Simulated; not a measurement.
# The hBN bilayer (AB) between two gates

Aim: screening and gap of the neutral hBN bilayer (AB) between oppositely charged gates.

Program: an electronic-structure code. Level of theory: plane-wave DFT, PBE-D3(BJ), built-in PAW, in the first sound run; inputs show where later runs differ. Results are calculated unless marked as measured.

### 1. The starting structure

The cell holds 4 atoms: 2 N and 2 B. Cell: a = 2.512 Å, b = 2.512 Å, c = 37.400 Å, α = 90.0°, β = 90.0°, γ = 120.0°. Regions: layer 1: hBN, 2 atoms (1 N and 1 B); layer 2: hBN, 2 atoms (1 N and 1 B). Vacuum lies along c.

### 2. Relaxation

The starting cell is a guess, so the in-plane lattice and the atoms are relaxed first, with the slab cut off from its images along the normal.

The input, input.yaml:

```yaml
crystal:
  lattice:
    - [2.512, 0.0, 0.0]
    - [-1.256, 2.1754558143, 0.0]
    - [0.0, 0.0, 37.3999999994]
  atoms:
    - { symbol: "N", position: [0.6666666667, 0.3333333333, 0.4572192513] }
    - { symbol: B, position: [0.3333333333, 0.6666666667, 0.4572192513] }
    - { symbol: "N", position: [0.0, 0.0, 0.5427807487] }
    - { symbol: B, position: [0.6666666667, 0.3333333333, 0.5427807487] }
  periodic: [true, true, false]
kpoints:
  mp_grid: { grid: [18, 18, 1] }
hamiltonian:
  xc: pbe
  dispersion: d3bj
scf:
  occupations: { method: fermi_dirac, width: 0.05 }
  convergence: { dr2_threshold: 1.0e-09 }
relax:
  f_tol: 0.004
  max_steps: 90
  cell: {}
output:
  write_potential: true
  write_density: true
  volumetric_format: npy
```

On the command line:

```bash
> dft run input.yaml --threads 2 --pin off --max-ram 4096MiB --backend cpu --events-out ev --progress --plain --runs-dir out
```

Numbers of over 12 decimals in the logs are rounded to 6 here.

Output:

```text
Warning: relax.cell: scf.convergence.dr2_threshold = 1e-9 eV is looser than the 2.29568411292e-10 eV advised for a relaxation that steers and ends on the stress (1e-10 eV for each atom of the cell: 4, times the square of relax.cell.stress_2d_tol = 0.05 N/m over 13.2 Å (the atoms' height at the walk's start and 5 Å past either face), 3.788e-2 GPa, over a crystal's default 0.05). What an SCF threshold leaves in a stress goes as its square root, and in the free energy as the threshold itself, and one threshold admits the most on a small cell: [figures from the program's tests cut] Set scf.convergence.dr2_threshold to 2.29568411292e-10 eV or tighter. [rest of the remark cut]
Engine: dft, x86_64-unknown-linux-gnu
Pseudopotentials: kind: paw
Pseudopotential: N, paw, valence charge 5, recommended cutoff 420 eV (normal), N.paw
Pseudopotential: B, paw, valence charge 3, recommended cutoff 420 eV (normal), B.paw
Functional definition: PBE
  parameter kappa = 0.804
  parameter beta = 0.066725
  exchange = pbe_x(kappa = kappa, mu = beta*pi^2/3)
  correlation = pbe_c(beta = beta)
Crystal: 4 atoms, lattice volume = 204.381 Å³
Basis set: ecut = 420 eV, 3983 PW (Γ), exchange–correlation on 36×36×500 points (8 copies of the dense FFT grid, shifted against one another)
Bands: 12, of which v1, the nominal top of the filled ones, is band 8 counted from 1 (7 counted from 0)
Symmetry: 6 space group operations
Space group: P3m1 (ITA 156), of the structure as read, at distance tolerance 5.9e-5 Å
k-points: 37 of 324 (time reversal used)
Non-local potential: N, projectors of the file, l = 0: 2, l = 1: 2, l = 2: 1
Non-local potential: B, projectors of the file, l = 0: 2, l = 1: 2, l = 2: 1
PAW form: soft (Blöchl's): semilocal exchange-correlation on the pseudo side does not see the compensation charge
PAW one-centre angular grid: N, 110 points (default); XC on 64 Gauss nodes
PAW one-centre angular grid: B, 110 points (default); XC on 64 Gauss nodes
Initial density: superposition of atomic densities (neutral atoms: chi_scale 0, normalization atom), corrected by the library's trained network
Initial wavefunctions: pseudopotential atomic-orbital guess
Functional: x = pbe(κ = 0.804, μ = 0.219515), c = pbe(β = 0.066725)
SCF iter   1: F=—  HF=-1085.250816 eV  |F-HF|=—  |Δ(HF+E_count)|=         —  Δρ=1.18e-3  dr2=1.97e-3  ethr=1.77e-3  ⟨swp⟩=9.8  Hψ=4155  notcnv=0
preconditioner: auto → Resta (q_TF=auto, 1.784 Å⁻¹)  ε∞=1.5  [insulator: Δε(μ)=4.465 eV  Ē_g=14.626 eV  σ=0.050 eV  W_gap=1.00  n_scr=20 (ndim 8)  ℏωp=10.4 eV  f_vac=0.804  D(μ)=0.00/eV (n_scr^D=0)  ε∞_Penn≈1.5  vacuum switching on, ρ_ref=1.6e-2 e/Å³]
SCF iter   2: F=—  HF=-1085.252369 eV  |F-HF|=—  |Δ(HF+E_count)|=   1.55e-3  Δρ=5.49e-4  dr2=2.58e-4  ethr=1.23e-5  ⟨swp⟩=3.3  Hψ=1492  notcnv=0
SCF iter   3: F=—  HF=-1085.252714 eV  |F-HF|=—  |Δ(HF+E_count)|=   3.45e-4  Δρ=2.52e-4  dr2=4.79e-5  ethr=1.62e-6  ⟨swp⟩=2.5  Hψ=824  notcnv=0
SCF iter   4: F=—  HF=-1085.252851 eV  |F-HF|=—  |Δ(HF+E_count)|=   1.37e-4  Δρ=3.84e-5  dr2=2.67e-6  ethr=3.00e-7  ⟨swp⟩=2.7  Hψ=935  notcnv=0
SCF iter   5: F=—  HF=-1085.252849 eV  |F-HF|=—  |Δ(HF+E_count)|=   2.75e-6  Δρ=1.12e-5  dr2=1.62e-7  ethr=1.67e-8  ⟨swp⟩=2.8  Hψ=868  notcnv=0
SCF iter   6: F=—  HF=-1085.252818 eV  |F-HF|=—  |Δ(HF+E_count)|=   3.09e-5  Δρ=2.58e-6  dr2=9.90e-9  ethr=1.01e-9  ⟨swp⟩=3.0  Hψ=839  notcnv=0
SCF iter   7: F=-1085.252818 eV  HF=-1085.252818 eV  |F-HF|=3.06e-9  |Δ(HF+E_count)|=   8.53e-8  Δρ=7.29e-7  dr2=6.80e-10  ethr=6.25e-12  ⟨swp⟩=11.5  Hψ=3343  notcnv=0
SCF 1 converged in 7 iterations: F = -1085.252818 eV  dr2 = 6.80e-10
  greatest PAW one-centre occupation: 0.796 electrons in one spin orbital (limit 2), on the N atom at site 0 (counted from 0), in its partial waves of l = 0
relax step   1: F+E_penalty+E_count = -1085.25281786 eV  Δ(F+E_penalty+E_count) = +0.000e0 eV  max|allowed force component| = 5.611e-2 eV/Å  Δτ_max = 0.0000 Å  P = -1.276 N/m  Ω = 204.381 Å³  fix = [c, alpha, beta]  reactions: c -0.000 N/m  (7 SCF iters, accepted)
Crystal: 4 atoms, lattice volume = 203.943 Å³
Initial density: handed on by an earlier stage of this run
Initial wavefunctions: those handed on with the density
SCF iter   1: F=—  HF=-1085.577136 eV  |F-HF|=—  |Δ(HF+E_count)|=         —  Δρ=2.29e-2  dr2=1.20e0  ethr=3.10e-3  ⟨swp⟩=8.9  Hψ=3589  notcnv=0
preconditioner: auto → Resta (q_TF=auto, 1.785 Å⁻¹)  ε∞=1.5  [insulator: Δε(μ)=4.564 eV  Ē_g=14.792 eV  σ=0.050 eV  W_gap=1.00  n_scr=20 (ndim 8)  ℏωp=10.4 eV  f_vac=0.789  D(μ)=0.00/eV (n_scr^D=0)  ε∞_Penn≈1.5  vacuum switching on, ρ_ref=1.6e-2 e/Å³]
SCF iter   2: F=—  HF=-1085.261229 eV  |F-HF|=—  |Δ(HF+E_count)|=   3.16e-1  Δρ=7.86e-3  dr2=9.86e-2  ethr=3.10e-3  ⟨swp⟩=4.3  Hψ=1383  notcnv=0
SCF iter   3: F=—  HF=-1085.249496 eV  |F-HF|=—  |Δ(HF+E_count)|=   1.17e-2  Δρ=4.13e-3  dr2=1.83e-2  ethr=6.16e-4  ⟨swp⟩=4.5  Hψ=1064  notcnv=0
SCF iter   4: F=—  HF=-1085.251514 eV  |F-HF|=—  |Δ(HF+E_count)|=   2.02e-3  Δρ=4.80e-4  dr2=4.21e-4  ethr=1.14e-4  ⟨swp⟩=3.7  Hψ=1059  notcnv=0
SCF iter   5: F=—  HF=-1085.251554 eV  |F-HF|=—  |Δ(HF+E_count)|=   4.01e-5  Δρ=1.77e-4  dr2=1.87e-4  ethr=2.63e-6  ⟨swp⟩=3.2  Hψ=1030  notcnv=0
SCF iter   6: F=—  HF=-1085.251502 eV  |F-HF|=—  |Δ(HF+E_count)|=   5.15e-5  Δρ=6.44e-5  dr2=2.41e-5  ethr=1.17e-6  ⟨swp⟩=2.5  Hψ=663  notcnv=0
SCF iter   7: F=—  HF=-1085.251427 eV  |F-HF|=—  |Δ(HF+E_count)|=   7.52e-5  Δρ=1.12e-5  dr2=9.02e-7  ethr=1.51e-7  ⟨swp⟩=2.8  Hψ=843  notcnv=0
SCF iter   8: F=—  HF=-1085.251393 eV  |F-HF|=—  |Δ(HF+E_count)|=   3.43e-5  Δρ=2.44e-6  dr2=1.02e-8  ethr=5.64e-9  ⟨swp⟩=2.7  Hψ=787  notcnv=0
SCF iter   9: F=—  HF=-1085.251393 eV  |F-HF|=—  |Δ(HF+E_count)|=   3.68e-9  Δρ=9.99e-7  dr2=1.76e-9  ethr=6.25e-12  ⟨swp⟩=11.2  Hψ=3376  notcnv=0
SCF iter  10: F=-1085.251393 eV  HF=-1085.251393 eV  |F-HF|=2.75e-10  |Δ(HF+E_count)|=  2.51e-10  Δρ=4.51e-7  dr2=3.76e-10  ethr=6.25e-12  ⟨swp⟩=9.2  Hψ=2722  notcnv=0
SCF 2 converged in 10 iterations: F = -1085.251393 eV  dr2 = 3.76e-10
relax step   2: F+E_penalty+E_count = -1085.25139281 eV  Δ(F+E_penalty+E_count) = +1.425e-3 eV  max|allowed force component| = 5.395e-2 eV/Å  Δτ_max = 0.1914 Å  P = -0.404 N/m  Ω = 203.943 Å³  energy of the carried Pulay correction = +2.730e-4 eV  fix = [c, alpha, beta]  (10 SCF iters, rejected (line search))
Crystal: 4 atoms, lattice volume = 201.929 Å³
Basis set: ecut = 420 eV, 3887 PW (Γ), exchange–correlation on 36×36×500 points (8 copies of the dense FFT grid, shifted against one another)
SCF iter   1: F=—  HF=-1085.523505 eV  |F-HF|=—  |Δ(HF+E_count)|=         —  Δρ=2.10e-2  dr2=1.00e0  ethr=3.10e-3  ⟨swp⟩=9.3  Hψ=3646  notcnv=0
preconditioner: auto → Resta (q_TF=auto, 1.788 Å⁻¹)  ε∞=1.5  [insulator: Δε(μ)=4.509 eV  Ē_g=15.121 eV  σ=0.050 eV  W_gap=1.00  n_scr=20 (ndim 8)  ℏωp=10.5 eV  f_vac=0.814  D(μ)=0.00/eV (n_scr^D=0)  ε∞_Penn≈1.5  vacuum switching on, ρ_ref=1.7e-2 e/Å³]
SCF iter   2: F=—  HF=-1085.261851 eV  |F-HF|=—  |Δ(HF+E_count)|=   2.62e-1  Δρ=7.24e-3  dr2=8.58e-2  ethr=3.10e-3  ⟨swp⟩=4.0  Hψ=1369  notcnv=0
SCF iter   3: F=—  HF=-1085.251520 eV  |F-HF|=—  |Δ(HF+E_count)|=   1.03e-2  Δρ=3.86e-3  dr2=1.53e-2  ethr=5.36e-4  ⟨swp⟩=3.9  Hψ=1079  notcnv=0
SCF iter   4: F=—  HF=-1085.252200 eV  |F-HF|=—  |Δ(HF+E_count)|=   6.80e-4  Δρ=5.67e-4  dr2=3.35e-4  ethr=9.59e-5  ⟨swp⟩=3.7  Hψ=1030  notcnv=0
SCF iter   5: F=—  HF=-1085.252307 eV  |F-HF|=—  |Δ(HF+E_count)|=   1.07e-4  Δρ=2.14e-4  dr2=7.44e-5  ethr=2.09e-6  ⟨swp⟩=3.2  Hψ=930  notcnv=0
SCF iter   6: F=—  HF=-1085.252261 eV  |F-HF|=—  |Δ(HF+E_count)|=   4.55e-5  Δρ=2.57e-5  dr2=1.44e-6  ethr=4.65e-7  ⟨swp⟩=2.5  Hψ=785  notcnv=0
SCF iter   7: F=—  HF=-1085.252228 eV  |F-HF|=—  |Δ(HF+E_count)|=   3.32e-5  Δρ=8.04e-6  dr2=7.10e-8  ethr=9.02e-9  ⟨swp⟩=3.0  Hψ=927  notcnv=0
SCF iter   8: F=—  HF=-1085.252228 eV  |F-HF|=—  |Δ(HF+E_count)|=   8.85e-8  Δρ=2.58e-6  dr2=1.23e-8  ethr=4.44e-10  ⟨swp⟩=2.8  Hψ=828  notcnv=0
SCF iter   9: F=-1085.252228 eV  HF=-1085.252228 eV  |F-HF|=3.26e-10  |Δ(HF+E_count)|=   1.01e-9  Δρ=5.87e-7  dr2=4.16e-10  ethr=6.25e-12  ⟨swp⟩=8.5  Hψ=3539  notcnv=0
SCF 3 converged in 9 iterations: F = -1085.252228 eV  dr2 = 4.16e-10
  greatest PAW one-centre occupation: 0.798 electrons in one spin orbital (limit 2), on the N atom at site 0 (counted from 0), in its partial waves of l = 0
relax step   3: F+E_penalty+E_count = -1085.25222830 eV  Δ(F+E_penalty+E_count) = +5.896e-4 eV  max|allowed force component| = 2.054e-2 eV/Å  Δτ_max = 0.0198 Å  P = +3.144 N/m  Ω = 201.929 Å³  energy of the carried Pulay correction = +1.534e-3 eV  fix = [c, alpha, beta]  (9 SCF iters, rejected (line search))
[...]
relax step   4: F+E_penalty+E_count = -1085.25486644 eV  Δ(F+E_penalty+E_count) = -2.049e-3 eV  max|allowed force component| = 2.756e-2 eV/Å  Δτ_max = 0.0117 Å  P = -0.308 N/m  Ω = 203.833 Å³  energy of the carried Pulay correction = +3.415e-4 eV  fix = [c, alpha, beta]  reactions: c -0.000 N/m  (7 SCF iters, accepted)
[...]
relax step   5: F+E_penalty+E_count = -1085.25709159 eV  Δ(F+E_penalty+E_count) = -2.225e-3 eV  max|allowed force component| = 9.335e-3 eV/Å  Δτ_max = 0.0437 Å  P = -0.002 N/m  Ω = 203.674 Å³  energy of the carried Pulay correction = +4.411e-4 eV  fix = [c, alpha, beta]  reactions: c -0.000 N/m  (8 SCF iters, accepted)
[...]
relax step   6: F+E_penalty+E_count = -1085.25721690 eV  Δ(F+E_penalty+E_count) = -1.253e-4 eV  max|allowed force component| = 1.415e-2 eV/Å  Δτ_max = 0.0129 Å  P = -0.027 N/m  Ω = 203.692 Å³  energy of the carried Pulay correction = +4.295e-4 eV  fix = [c, alpha, beta]  reactions: c -0.000 N/m  (8 SCF iters, accepted)
[...]
relax step   7: F+E_penalty+E_count = -1085.25724436 eV  Δ(F+E_penalty+E_count) = -2.746e-5 eV  max|allowed force component| = 5.321e-4 eV/Å  Δτ_max = 0.0045 Å  P = +0.007 N/m  Ω = 203.674 Å³  energy of the carried Pulay correction = +4.409e-4 eV  fix = [c, alpha, beta]  reactions: c +0.000 N/m  (7 SCF iters, accepted)
Initial wavefunctions: pseudopotential atomic-orbital guess (no wavefunctions were taken with the density)
iter 1 solved again at ethr=1.68e-7 eV; its pass at ethr=3.10e-3 eV (dr2=2.69e-5 eV) is discarded
SCF iter   1: F=—  HF=-1085.256894 eV  |F-HF|=—  |Δ(HF+E_count)|=         —  Δρ=8.97e-6  dr2=2.09e-8  ethr=1.68e-7  ⟨swp⟩=5.5  Hψ=6398  notcnv=0
preconditioner: auto → Resta (q_TF=auto, 1.785 Å⁻¹)  ε∞=1.5  [insulator: Δε(μ)=4.493 eV  Ē_g=14.749 eV  σ=0.050 eV  W_gap=1.00  n_scr=20 (ndim 8)  ℏωp=10.4 eV  f_vac=0.801  D(μ)=0.00/eV (n_scr^D=0)  ε∞_Penn≈1.5  vacuum switching on, ρ_ref=1.6e-2 e/Å³]
SCF iter   2: F=—  HF=-1085.256822 eV  |F-HF|=—  |Δ(HF+E_count)|=   7.20e-5  Δρ=4.43e-6  dr2=4.95e-9  ethr=1.30e-10  ⟨swp⟩=3.7  Hψ=1090  notcnv=0
SCF iter   3: F=-1085.256822 eV  HF=-1085.256822 eV  |F-HF|=1.23e-10  |Δ(HF+E_count)|=   1.65e-8  Δρ=1.00e-6  dr2=9.23e-10  ethr=6.25e-12  ⟨swp⟩=13.9  Hψ=4159  notcnv=0
SCF 8 converged in 3 iterations: F = -1085.256822 eV  dr2 = 9.23e-10
relax step   8: F+E_penalty+E_count = -1085.25682159 eV  Δ(F+E_penalty+E_count) = +4.228e-4 eV  max|allowed force component| = 5.423e-4 eV/Å  Δτ_max = 0.0000 Å  P = -0.008 N/m  Ω = 203.674 Å³  fix = [c, alpha, beta]  reactions: c -0.000 N/m  stress off target by 7.64e-3 N/m on what of the cell is left free  SCF on the basis re-selected at this cell (its energy is not comparable with the rows above)  (3 SCF iters)
basis re-selected at this cell: Δ(F+E_penalty+E_count) = +4.228e-4 eV, ΔP = -0.015 N/m vs the last step (what re-selecting the basis moved, of the pressure what is left beyond the Pulay correction that the steps carried, after the strain that the cell walked since its last selection, with what the two solves' SCF thresholds leave and, on support functions, any second-order correction that the steps lacked; it is no m [...]
WARN: The output density's exchange-correlation potential varies sharply where the density is thin. Do not read a vacuum level from v_tot or v_xc, or from such a field of the output density. On a cell that repeats whose density bears no net charge and no dipole along the vacuum's axis use v_es (v_loc + v_h of the components); under efield.dipole_correction with no amplitude use v_es + v_field, which holds any externa [...]
SCF converged after 3 iterations
Free energy (F): -1085.256822 eV
Harris-Foulkes:  -1085.256822 eV  (|F-HF|=1.23e-10)
Internal energy: -1085.256822 eV  (E = F + TS)
E sigma→0 (E₀):  -1085.256822 eV
Fermi energy:    -3.567932 eV
--- Per-component energies (eV) ---
  E_band       = -207.408526
  E_kinetic    = 366.221061
  E_local      = -32009.153580  (includes V_loc(G=0)·N_el)
  E_nonlocal   = 115.541281
  E_hartree    = 15797.061412
  E_xc         = -184.217217
  E_vxc        = -228.518467  (∫ρ·V_xc dr)
  E_paw        = -413.580825  (= ΣΔE_a)
  E_vpaw       = -45.623005  (= ΣTr[D̂ρ^β])
  E_aug_tail   = 0.000198  (compensation charges beyond the density's cutoff)
  E_ewald      = 15243.293579
  E_disp       = -0.422730  (pairwise vdW)
  E_smearing   = -0.000000  (= −TS)
  E_closure    = 0.000000  (closes the sum)
  Σ components = -1085.256822   (vs F -1085.256822, Δ=0.00e0)
--- Forces (eV/Å), atoms counted from 1 ---
  atom   1  N      0.00000000     0.00000000    -0.00054944
  atom   2  B     -0.00000000    -0.00000000     0.00038058
  atom   3  N      0.00000000     0.00000000     0.00008191
  atom   4  B     -0.00000000    -0.00000000     0.00005823
  max |Σ_I F_I| component: 2.87e-5 eV/Å
--- 2D stress c σ (N/m, compression-positive) ---
       -0.007642      -0.000000      -0.000000
       -0.000000      -0.007642       0.000000
       -0.000000       0.000000      -0.000000
  P = ½ c Tr σ = -0.0076 N/m
--- Band table (eV; the first three rows and the last of 37) ---
  k-point 0: bands = [... 4 lower, -7.2323, -7.2323, -7.1243, -7.1243, -1.0410 (-1.0410°), -0.5527 (-0.5529°), 0.1542, 0.2837]
  k-point 1: bands = [... 4 lower, -7.4871, -7.3792, -7.3503, -7.2421, -0.9367 (-0.9367°), -0.4566 (-0.4568°), 0.2530, 0.3820]
  k-point 2: bands = [... 4 lower, -8.1890, -8.0807, -7.6712, -7.5626, -0.6338 (-0.6338°), -0.1719 (-0.1721°), 0.5482, 0.6761]
  k-point 36: bands = [... 4 lower, -13.0453, -12.9453, -5.9180, -5.7954, -1.2554, -1.0901, 6.3156, 6.5074]
  ° read free of the cell's end (the report's vacuum.weakly_bound_levels)
--- Relaxed structure (7 steps of the walk, 5 accepted, 1 SCFs on fresh bases) ---
  F+E_penalty+E_count = -1085.25682159 eV   max|allowed force component| = 5.423e-4 eV/Å   (the final SCF, on the basis selected at the relaxed cell)
  cell:  # Å, volume = 203.6739 Å³
    - [2.507648, 0.0, 0]
    - [-1.253824, 2.171687, 0]
    - [0, 0, 37.3999999994]
  atoms:
    - { symbol: N, position: [0.666667, 0.333333, 0.455335] }
    - { symbol: B, position: [0.333333, 0.666667, 0.455359] }
    - { symbol: N, position: [2.0961219646774164e-17, -9.25185853848912e-17, 0.544674] }
    - { symbol: B, position: [0.666667, 0.333333, 0.544632] }
```

Run time: 49 s. Hardware: 2 threads of Intel Xeon at 2.70GHz, shared host; peak memory 0.48 GiB; 93 s of CPU time.

Step by step:

| step | energy less that of the first step (eV) | largest force component (eV/Å) | volume (Å³) |
| --- | --- | --- | --- |
| 1 | 0.0000 | 0.0561 | 204.38 |
| 2 | 0.0014 | 0.0540 | 203.94 |
| 3 | 0.0006 | 0.0205 | 201.93 |
| 4 | -0.0020 | 0.0276 | 203.83 |
| 5 | -0.0043 | 0.0093 | 203.67 |
| 6 | -0.0044 | 0.0142 | 203.69 |
| 7 | -0.0044 | 0.0005 | 203.67 |
| 8* | -0.0040 | 0.0005 | 203.67 |

Relaxation steps marked * repeat the geometry before them on a plane-wave basis chosen anew for their cell, so energy and pressure can jump there. Relaxation steps 2, 3 were tried and not accepted.

Forces are held to the 6 operations that the run works with; a distortion that breaks them can't arise in this run.

| cell as run | before | after | change |
| --- | --- | --- | --- |
| a (Å) | 2.512 | 2.508 | -0.2 % |
| b (Å) | 2.512 | 2.508 | -0.2 % |

The atoms that moved most (Å, along periodic axes as changes of fractional coordinates times the final cell, across vacuum about the mean position):

| atom | dx | dy | dz | length |
| --- | --- | --- | --- | --- |
| N3 | 0.000 | 0.000 | 0.071 | 0.071 |
| N1 | 0.000 | 0.000 | -0.070 | 0.070 |
| B2 | 0.000 | 0.000 | -0.070 | 0.070 |
| B4 | 0.000 | 0.000 | 0.069 | 0.069 |

The relaxed structure:

```xyz
4
Lattice="2.5076 0.0000 0.0000 -1.2538 2.1717 0.0000 0.0000 0.0000 37.4000" Properties=species:S:1:pos:R:3
N     1.2538    0.7239   17.0295
B     0.0000    1.4478   17.0304
N     0.0000    0.0000   20.3708
B     1.2538    0.7239   20.3692
```

Numbers from this step:

```
gap on the k-mesh : 4.493 eV
```

The lattice constant a goes from 2.512 to 2.508 Å.

[end of part 1 of 3]

[Logs are printed without paths, hosts, clocks, repeated set-up lines and the standing remarks that a program may print on its own settings, such as how far it seeks lower states.]

[Hosts, paths, dates, database ids (printed as entryN), source tags and the programs' standing remarks are cut or masked in the printed files.]

[Maps of the electrostatic potential energy from the program leave out the sawtooth potential of an applied field or a dipole correction, so their vacuum need not be flat; planar profiles and work functions include it.]
